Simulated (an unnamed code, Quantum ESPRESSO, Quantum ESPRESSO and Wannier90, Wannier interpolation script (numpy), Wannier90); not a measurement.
**2H RuCl2 monolayer: anomalous Hall and Nernst conductivities from Wannier functions**

How large a transverse current does the Berry curvature of 2H RuCl2 monolayer drive, and how does it follow the filling?

Program: Quantum ESPRESSO and Wannier90. Level of theory: PBE with U = 2 eV on Ru, plane waves, spinors with spin–orbit coupling; Wannier interpolation. Results are calculated unless marked as measured.

### Step 1. Set-up

The cell holds 3 atoms: 1 Ru and 2 Cl. Cell: a = 3.160 Å, b = 3.160 Å, c = 16.210 Å, α = 90.0°, β = 90.0°, γ = 120.0°. own sheet built from covalent radii, 13 A of vacuum; start for a relaxation. Vacuum lies along c.

Structure file:

```cif
data_structure
_symmetry_space_group_name_H-M 'P 1'
_symmetry_Int_Tables_number 1
_cell_length_a 3.1595
_cell_length_b 3.1595
_cell_length_c 16.2100
_cell_angle_alpha 90.000
_cell_angle_beta 90.000
_cell_angle_gamma 120.000
_cell_volume 140.14
loop_
_atom_site_label
_atom_site_type_symbol
_atom_site_fract_x
_atom_site_fract_y
_atom_site_fract_z
_atom_site_occupancy
Ru1 Ru 0.00000 0.00000 0.50000 1
Cl2 Cl 0.33333 0.66667 0.59908 1
Cl3 Cl 0.33333 0.66667 0.40092 1
```

 

### Step 2. Coarse relaxation

The built sheet is only a guess, so atoms and in-plane cell are relaxed first, cheaply: no spin–orbit coupling and a coarse mesh. The height of the cell is held.

input.yaml reads:

```yaml
crystal:
  lattice:
    - [3.15952, 0.0, 0.0]
    - [-1.57976, 2.736225, 0.0]
    - [0.0, 0.0, 16.21]
  atoms:
    - { symbol: Ru, position: [0.0, 0.0, 0.5], spin: 2.0 }
    - { symbol: Cl, position: [0.33333333, 0.66666667, 0.5990763] }
    - { symbol: Cl, position: [0.33333333, 0.66666667, 0.4009237] }
magnetization:
  spin_polarized: true
kpoints:
  mp_grid: { grid: [6, 6, 1] }
scf:
  occupations: { method: fermi_dirac, width: 0.05 }
  max_iter: 100
hamiltonian:
  xc: pbe
  hubbard: { sites: [{ species: Ru, l: d, u_eff: 2.0 }] }
relax:
  adjacent_minimum: "off"
  f_tol: 0.05
  max_steps: 40
  cell: { fix: [c, alpha, beta] }
```

Launch:

```sh
> dft run input.yaml --threads 4 --pin off --max-ram 10240MiB --backend cpu --events-out ev --progress --plain --runs-dir out
```

Numbers of over 12 decimals in the logs are rounded to 6 here.

The program printed:

```text
Ru: projections on atomic orbitals take those of the free atom [Ar 3d10] 4s2 4p6 4d7 5s1, of charge +0.00 (hamiltonian.pseudopotentials.projection_atoms); the dataset's partial waves leave at most 8.1e-6 of an orbital's norm unspanned inside its sphere
[...]
cell:  # Å, volume = 178.9609 Å³
    - [3.570444, 0, 0.0]
    - [-1.785222, 3.092095, 0.0]
    - [0.0, 0.0, 16.21]
  atoms:
    - { symbol: Ru, position: [3.700743442989876e-17, 3.289549685743083e-17, 0.5] }
    - { symbol: Cl, position: [0.333333, 0.666667, 0.599699] }
    - { symbol: Cl, position: [0.333333, 0.666667, 0.400301] }
[key lines of the parts left out:]
SCF converged after 9 iterations
Magnetization: 3.9985 μB (16.9993 up, 13.0007 down)
Free energy (F): -8036.342435 eV
Fermi energy:    -1.455696 eV
P = ⅓ Tr σ = 0.0355 GPa (0.355 kbar)
```

Run time: 11 s. Hardware: 4 threads of Arm Neoverse V1, shared host; peak memory 0.46 GiB.

Step by step:

| step | energy less that of the first step (eV) | largest force component (eV/Å) | pressure (GPa) | volume (Å³) |
| --- | --- | --- | --- | --- |
| 1 | 0.0000 | 2.0804 | 8.42 | 140.14 |
| 2 | -0.6637 | 0.2836 | 2.10 | 154.47 |
| 3 | -0.7806 | 0.2305 | 0.85 | 168.80 |
| 4 | -0.8030 | 0.0653 | -0.21 | 178.03 |
| 5 | -0.8041 | 0.0057 | 0.01 | 176.56 |
| 6* | -0.8163 | 0.0064 | 0.15 | 176.56 |
| 7 | -0.8178 | 0.0160 | 0.04 | 178.96 |
| 8* | -0.8179 | 0.0160 | 0.04 | 178.96 |

Relaxation steps marked * repeat the geometry before them on a plane-wave basis chosen anew for their cell, so energy and pressure can jump there.

The run keeps the 12 symmetry operations that it works with, so distortions that break them were not tested.

| cell as run | before | after | change |
| --- | --- | --- | --- |
| a (Å) | 3.160 | 3.570 | +13.0 % |
| b (Å) | 3.160 | 3.570 | +13.0 % |

The atoms that moved most (Å, along periodic axes as changes of fractional coordinates times the final cell, across vacuum about the mean position):

| atom | dx | dy | dz | length |
| --- | --- | --- | --- | --- |
| Cl2 | 0.000 | 0.000 | 0.010 | 0.010 |
| Cl3 | 0.000 | 0.000 | -0.010 | 0.010 |

The relaxed structure:

```xyz
3
Lattice="3.5704 0.0000 0.0000 -1.7852 3.0921 0.0000 0.0000 0.0000 16.2100" Properties=species:S:1:pos:R:3
Ru    0.0000    0.0000    8.1050
Cl    0.0000    2.0614    9.7211
Cl    0.0000    2.0614    6.4889
```

### Step 3. Relaxation

A finer mesh and a tighter force limit carry the relaxation on; a new start also renews the basis for the changed cell.

input.yaml, the sections that differ from step 2:

```yaml
crystal:
  lattice:
    - [3.5704442185, 0.0, 0.0]
    - [-1.7852221093, 3.092095396, 0.0]
    - [0.0, 0.0, 16.21]
  atoms:
    - { symbol: Ru, position: [0.0, 0.0, 0.5], spin: 2.0 }
    - { symbol: Cl, position: [0.3333333333, 0.6666666667, 0.599699195] }
    - { symbol: Cl, position: [0.3333333333, 0.6666666667, 0.400300805] }
kpoints:
  mp_grid: { grid: [8, 8, 1] }
relax:
  adjacent_minimum: "off"
  f_tol: 0.01
  max_steps: 60
  cell: { fix: [c, alpha, beta] }
# magnetization, scf, hamiltonian: as in step 2
```

The program printed:

```text
[...]
Crystal: 3 atoms, lattice volume = 178.961 Å³
Basis set: ecut = 420 eV, 3457 PW (Γ), exchange–correlation on 48×48×240 points (8 copies of the dense FFT grid, shifted against one another)
Bands: 20, of which v1, the nominal top of the filled ones, is band 15 counted from 1 (14 counted from 0)
Symmetry: 12 space group operations
[...]
--- Relaxed structure (3 steps of the walk, 3 accepted, 1 SCFs on fresh bases) ---
[...]
cell:  # Å, volume = 178.6915 Å³
    - [3.567756, 2.8845899132498124e-11, 0]
    - [-1.783878, 3.089767, 0]
    - [0, 0, 16.21]
  atoms:
    - { symbol: Ru, position: [0, -2.878355989888598e-17, 0.5] }
    - { symbol: Cl, position: [0.333333, 0.666667, 0.599891] }
    - { symbol: Cl, position: [0.333333, 0.666667, 0.400109] }
[key lines of the parts left out:]
SCF converged after 8 iterations
Magnetization: 3.9996 μB (16.9998 up, 13.0002 down)
Free energy (F): -8036.344113 eV
Fermi energy:    -1.397334 eV
P = ⅓ Tr σ = -0.0078 GPa (-0.078 kbar)
```

It took 9.8 s on 4 threads; peak memory 0.47 GiB.

Little changed from the start: no atom moved by 0.005 Å and no cell edge by 0.1 %.

The relaxations use PAW potentials, the runs below norm-conserving ones.

### Step 4. SCF on spinors

Without spin–orbit coupling the anomalous Hall conductivity of a collinear magnet vanishes, so the run uses two-component states. It also sets the energy scale for the windows of the Wannier step. With the coupling on, the direction of the moments lowers the symmetry and decides which components may be finite.

Starting order: parallel moments, majority spin along (0.00, 0.00, 1.00).

scf.in reads:

```
&control
  calculation = 'scf', prefix = 'w', outdir = './tmp', pseudo_dir = './pseudo'
/
&system
  ibrav = 0, nat = 3, ntyp = 2
  ecutwfc = 71
  occupations = 'smearing', smearing = 'fd', degauss = 0.003675
  nbnd = 39
  noncolin = .true., lspinorb = .true.
  starting_magnetization(1) = 0.188, angle1(1) = 0.0000, angle2(1) = 0.0000
/
&electrons
  conv_thr = 1e-09, mixing_beta = 0.4, mixing_mode = 'plain', electron_maxstep = 100
/
CELL_PARAMETERS angstrom
 3.56775563 0.00000000 0.00000000
 -1.78387782 3.08976701 -0.00000000
 0.00000000 0.00000000 16.21000000
ATOMIC_SPECIES
 Ru 1.0 Ru.upf
 Cl 1.0 Cl.upf
ATOMIC_POSITIONS crystal
 Ru -0.00000000 -0.00000000 0.50000000
 Cl 0.33333333 0.66666667 0.59989064
 Cl 0.33333333 0.66666667 0.40010936
K_POINTS automatic
 7 7 1 0 0 0
HUBBARD ortho-atomic
 U Ru-4d 2.0
```

Launch:

```sh
> OMP_NUM_THREADS=1 mpirun -n 4 pw.x -nk 4 -in scf.in > scf.out
```

The program printed:

```text
[excerpt: banner, timings and solver notes left out]
Program PWSCF v.7.5 starts
     bravais-lattice index     =            0
     lattice parameter (alat)  =       6.7421  a.u.
     unit-cell volume          =    1205.8699 (a.u.)^3
     number of atoms/cell      =            3
     number of atomic types    =            2
     number of electrons       =        30.00
     number of Kohn-Sham states=           39
     kinetic-energy cutoff     =      71.0000  Ry
     charge density cutoff     =     284.0000  Ry
     scf convergence threshold =      1.0E-09
     mixing beta               =       0.4000
     number of iterations used =            8  plain     mixing
     Exchange-correlation= PBE
                           (   1   4   3   4   0   0   0)
     Noncollinear calculation with spin-orbit
     Hubbard projectors: ortho-atomic
     Hubbard parameters of DFT+U (Dudarev formulation) in eV:
     U(Ru-4d) =  2.0000
     Internal variables: lda_plus_u =T, lda_plus_u_kind = 0
     Internal variables: orbital_resolved =F, hub_pot_fix =F, apply_U = F
     celldm(1)=   6.742081  celldm(2)=   0.000000  celldm(3)=   0.000000
     celldm(4)=   0.000000  celldm(5)=   0.000000  celldm(6)=   0.000000
     crystal axes: (cart. coord. in units of alat)
               a(1) = (   1.000000   0.000000   0.000000 )
               a(2) = (  -0.500000   0.866025  -0.000000 )
               a(3) = (   0.000000   0.000000   4.543473 )
     reciprocal axes: (cart. coord. in units 2 pi/alat)
               b(1) = (  1.000000  0.577350 -0.000000 )
               b(2) = (  0.000000  1.154701  0.000000 )
               b(3) = ( -0.000000  0.000000  0.220096 )
     PseudoPot. # 1 for Ru read from file:
     ./pseudo/Ru.upf
     Pseudo is Norm-conserving + core correction, Zval = 16.0
     Generated using ONCVPSP code by D. R. Hamann
     PseudoPot. # 2 for Cl read from file:
     ./pseudo/Cl.upf
     Pseudo is Norm-conserving + core correction, Zval =  7.0
     Generated using ONCVPSP code by D. R. Hamann
     atomic species   valence    mass     pseudopotential
     Ru               16.00     1.00000     Ru( 1.00)
     Cl                7.00     1.00000     Cl( 1.00)
     12 Sym. Ops. (no inversion) found
   Cartesian axes
     site n.     atom                  positions (alat units)
         1        Ru     tau(   1) = (   0.0000000   0.0000000   2.2717363  )
[... cut ...]
    -3.8113  -3.3796  -2.8886  -2.3894  -2.1814  -1.7592  -0.4711  -0.1401
     0.7199   0.9961   3.5010   4.3887   5.0815   5.6036   6.3350
          k =-0.1429 0.5774 0.0000 ( 12219 PWs)   bands (ev):
   -75.1816 -72.7462 -47.1984 -46.1072 -44.4406 -42.7054 -42.0250 -41.7436
   -16.4953 -16.2719 -16.1137 -15.8297  -6.9437  -6.8151  -6.3172  -6.1579
    -5.8959  -5.5096  -5.4647  -4.9772  -4.7856  -4.7653  -4.5668  -4.4149
    -3.8778  -3.4346  -3.1030  -2.1592  -1.9619  -1.7792  -0.6218  -0.0029
     0.9589   1.0155   3.4766   4.2915   4.6875   5.3894   6.8000
          k =-0.2857 0.4949 0.0000 ( 12221 PWs)   bands (ev):
   -75.1812 -72.7463 -47.1995 -46.1072 -44.4414 -42.7054 -42.0250 -41.7453
   -16.4787 -16.2591 -16.0877 -15.8147  -7.0081  -6.5942  -6.2641  -5.8479
    -5.6294  -5.5266  -5.4422  -5.4376  -4.9835  -4.9651  -4.8490  -4.7222
    -3.8996  -3.4801  -2.8492  -2.1524  -1.8812  -1.7575  -0.8825   0.1489
     0.8918   1.0904   3.8215   4.6109   4.6709   5.4323   6.9025
     the Fermi energy is    -1.3682 ev
!    total energy              =    -267.65061096 Ry
     estimated scf accuracy    <          1.7E-10 Ry
     smearing contrib. (-TS)   =      -0.00001163 Ry
     internal energy E=F+TS    =    -267.65059933 Ry
     The total energy is F=E-TS. E is the sum of the following terms:
     one-electron contribution =    -898.28516628 Ry
     hartree contribution      =     450.61818968 Ry
     xc contribution           =     -51.98919659 Ry
     ewald contribution        =     231.94265754 Ry
     Hubbard energy            =       0.06291633 Ry
     total magnetization       =    -0.00     0.00     3.94 Bohr mag/cell
     absolute magnetization    =     3.95 Bohr mag/cell
     convergence has been achieved in  19 iterations
     XML data file, charge density, pseudopotentials, collected wavefunctions
     Called by init_run:
     Called by electrons:
     Called by c_bands:
     Called by *egterg:
     Called by h_psi:
     General routines
     Parallel routines
     Hubbard U routines
=------------------------------------------------------------------------------=
   JOB DONE.
=------------------------------------------------------------------------------=
Note: The following floating-point exceptions are signalling: IEEE_UNDERFLOW_FLAG
Note: The following floating-point exceptions are signalling: IEEE_UNDERFLOW_FLAG
Note: The following floating-point exceptions are signalling: IEEE_UNDERFLOW_FLAG
Note: The following floating-point exceptions are signalling: IEEE_UNDERFLOW_FLAG
Note: The following floating-point exceptions are signalling: IEEE_UNDERFLOW_FLAG
Note: The following floating-point exceptions are signalling: IEEE_UNDERFLOW_FLAG
Note: The following floating-point exceptions are signalling: IEEE_UNDERFLOW_FLAG
```

Hardware: 4 MPI ranks.

Read from the output:

```
Fermi energy           : -1.368 eV
magnetization          : 0, 0, 3.94 μB
absolute magnetization : 3.95 μB
```

Spin moment in the sphere by atom:

| atom | x (μB) | y (μB) | z (μB) | size |
| --- | --- | --- | --- | --- |
| Ru1 | 0.00 | 0.00 | 2.98 | 2.98 |
| Cl2 | 0.00 | 0.00 | 0.26 | 0.26 |
| Cl3 | 0.00 | 0.00 | 0.26 | 0.26 |

The run ends ferromagnetic, in the typed pattern.

### Step 5. States along a path

A path that lies mostly off the mesh serves as the test of the interpolation.

bands.in reads:

```
&control
  calculation = 'bands', prefix = 'w', outdir = './tmp', pseudo_dir = './pseudo', verbosity = 'low'
/
&system
  ibrav = 0, nat = 3, ntyp = 2
  ecutwfc = 71
  occupations = 'smearing', smearing = 'fd', degauss = 0.003675
  nbnd = 39
  noncolin = .true., lspinorb = .true.
  starting_magnetization(1) = 0.188, angle1(1) = 0.0000, angle2(1) = 0.0000
/
&electrons
  conv_thr = 1e-09, mixing_beta = 0.4, mixing_mode = 'plain', electron_maxstep = 100, diago_full_acc = .true.
/
CELL_PARAMETERS angstrom
 3.56775563 0.00000000 0.00000000
 -1.78387782 3.08976701 -0.00000000
 0.00000000 0.00000000 16.21000000
ATOMIC_SPECIES
 Ru 1.0 Ru.upf
 Cl 1.0 Cl.upf
ATOMIC_POSITIONS crystal
 Ru -0.00000000 -0.00000000 0.50000000
 Cl 0.33333333 0.66666667 0.59989064
 Cl 0.33333333 0.66666667 0.40010936
K_POINTS crystal_b
4
 0.00000000 0.00000000 0.00000000 10
 0.50000000 0.00000000 0.00000000 10
 0.33333333 0.33333333 0.00000000 10
 0.00000000 0.00000000 0.00000000 10
HUBBARD ortho-atomic
 U Ru-4d 2.0
```

Launch:

```sh
> OMP_NUM_THREADS=1 mpirun -n 4 pw.x -nk 4 -in bands.in > bands.out
```

The program printed:

```text
[excerpt: banner, timings and solver notes left out]
[banner, memory and clock lines left out]
     bravais-lattice index     =            0
     lattice parameter (alat)  =       6.7421  a.u.
     unit-cell volume          =    1205.8699 (a.u.)^3
     number of atoms/cell      =            3
     number of atomic types    =            2
     number of electrons       =        30.00
     number of Kohn-Sham states=           39
     kinetic-energy cutoff     =      71.0000  Ry
     charge density cutoff     =     284.0000  Ry
     Exchange-correlation= PBE
[...]
     Hubbard U routines
Note: The following floating-point exceptions are signalling: IEEE_UNDERFLOW_FLAG
Note: The following floating-point exceptions are signalling: IEEE_UNDERFLOW_FLAG
Note: The following floating-point exceptions are signalling: IEEE_UNDERFLOW_FLAG
Note: The following floating-point exceptions are signalling: IEEE_UNDERFLOW_FLAG
Note: The following floating-point exceptions are signalling: IEEE_UNDERFLOW_FLAG
Note: The following floating-point exceptions are signalling: IEEE_UNDERFLOW_FLAG
Note: The following floating-point exceptions are signalling: IEEE_UNDERFLOW_FLAG
```

Hardware: 4 MPI ranks.

### Step 6. States on the Wannier mesh

This interface needs every point of a uniform mesh, without symmetry, and many empty states for the outer window.

nscf.in reads:

```
&control
  calculation = 'nscf', prefix = 'w', outdir = './tmp', pseudo_dir = './pseudo', verbosity = 'low'
/
&system
  ibrav = 0, nat = 3, ntyp = 2
  ecutwfc = 71
  occupations = 'smearing', smearing = 'fd', degauss = 0.003675
  nbnd = 102
  noncolin = .true., lspinorb = .true.
  starting_magnetization(1) = 0.188, angle1(1) = 0.0000, angle2(1) = 0.0000
  nosym = .true., noinv = .true.
/
&electrons
  conv_thr = 1e-09, mixing_beta = 0.4, mixing_mode = 'plain', electron_maxstep = 100, diago_full_acc = .true.
/
CELL_PARAMETERS angstrom
 3.56775563 0.00000000 0.00000000
 -1.78387782 3.08976701 -0.00000000
 0.00000000 0.00000000 16.21000000
ATOMIC_SPECIES
 Ru 1.0 Ru.upf
 Cl 1.0 Cl.upf
ATOMIC_POSITIONS crystal
 Ru -0.00000000 -0.00000000 0.50000000
 Cl 0.33333333 0.66666667 0.59989064
 Cl 0.33333333 0.66666667 0.40010936
K_POINTS crystal
25
 0.0000000000 0.0000000000 0.0000000000 0.04000000
 0.0000000000 0.2000000000 0.0000000000 0.04000000
 0.0000000000 0.4000000000 0.0000000000 0.04000000
 ... (the rest of the uniform mesh)
HUBBARD ortho-atomic
 U Ru-4d 2.0
```

Launch:

```sh
> OMP_NUM_THREADS=1 mpirun -n 4 pw.x -nk 4 -in nscf.in > nscf.out
```

The program printed:

```text
[excerpt: banner, timings and solver notes left out]
[banner, memory and clock lines left out]
     bravais-lattice index     =            0
     lattice parameter (alat)  =       6.7421  a.u.
     unit-cell volume          =    1205.8699 (a.u.)^3
     number of atoms/cell      =            3
     number of atomic types    =            2
     number of electrons       =        30.00
     number of Kohn-Sham states=          102
     kinetic-energy cutoff     =      71.0000  Ry
     charge density cutoff     =     284.0000  Ry
[...]
Hubbard U routines
Note: The following floating-point exceptions are signalling: IEEE_UNDERFLOW_FLAG
Note: The following floating-point exceptions are signalling: IEEE_UNDERFLOW_FLAG
Note: The following floating-point exceptions are signalling: IEEE_UNDERFLOW_FLAG
Note: The following floating-point exceptions are signalling: IEEE_UNDERFLOW_FLAG
Note: The following floating-point exceptions are signalling: IEEE_UNDERFLOW_FLAG
Note: The following floating-point exceptions are signalling: IEEE_UNDERFLOW_FLAG
Note: The following floating-point exceptions are signalling: IEEE_UNDERFLOW_FLAG
[key lines of the parts left out:]
the Fermi energy is    -1.3434 ev
```

### Step 7. The interface to Wannier90

Overlaps between neighbouring points give spreads and the position operator; the spin matrices serve the spin current.

pw2wan.in reads:

```
&inputpp
  outdir = './tmp', prefix = 'w', seedname = 'w'
  write_mmn = .true., write_amn = .true., write_spn = .true., spn_formatted = .true.
/
```

Launch:

```sh
> OMP_NUM_THREADS=1 mpirun -n 4 pw2wannier90.x -in pw2wan.in > pw2wannier90.out
```

The program printed:

```text
[excerpt: banner, timings and solver notes left out]
[banner, memory and clock lines left out]
     Reading nscf_save data
     ./tmp/w.save/
     IMPORTANT: XC functional enforced from input :
     Exchange-correlation= PBE
                           (   1   4   3   4   0   0   0)
     Any further DFT definition will be discarded
     Please, verify this is what you really want
     Reading collected, re-writing distributed wavefunctions
      Spin CASE ( non-collinear )
  Wannier mode is: standalone
  -----------------
  *** Reading nnkp
  -----------------
[...]
0.000000    0.000000    2.271736  2  1  1    1.000000
[... cut ...]
  *** Compute  A projections
  Number of local k points =       25
  AMN calculated
  ---------------
  *** Compute  M
  ---------------
  Number of local k points =       25
  MMN calculated
  ------------------
  *** Compute  Spin
  ------------------
  Number of local k points =       25
  SPIN calculated
  *** Orbital terms are not computed
  *** SHC terms are not computed
  ----------------
  *** Write bands
  ----------------
  *** Plot info is not printed
  *** Parity info is not printed
  ------------
  *** Stop pp
  ------------
     Internal routines:
     Internal routines:
```

[end of part 1 of 3]

[Logs and program files are shortened in this print: banners, set-up blocks, solver, clock and traceback lines can be left out without a mark of their own.]

[Logs are printed without paths, hosts, clocks, repeated set-up lines and the standing remarks that a program may print on its own settings, such as how far it seeks lower states.]

[Hosts, paths, dates, database ids (printed as entryN), source tags and the programs' standing remarks are cut or masked in the printed files.]

[Where a cell is said to come from a database of computed structures, the database is the Materials Project.]

[Lattice constants of own cells that a recipe calls measured were typed without a cited source.]
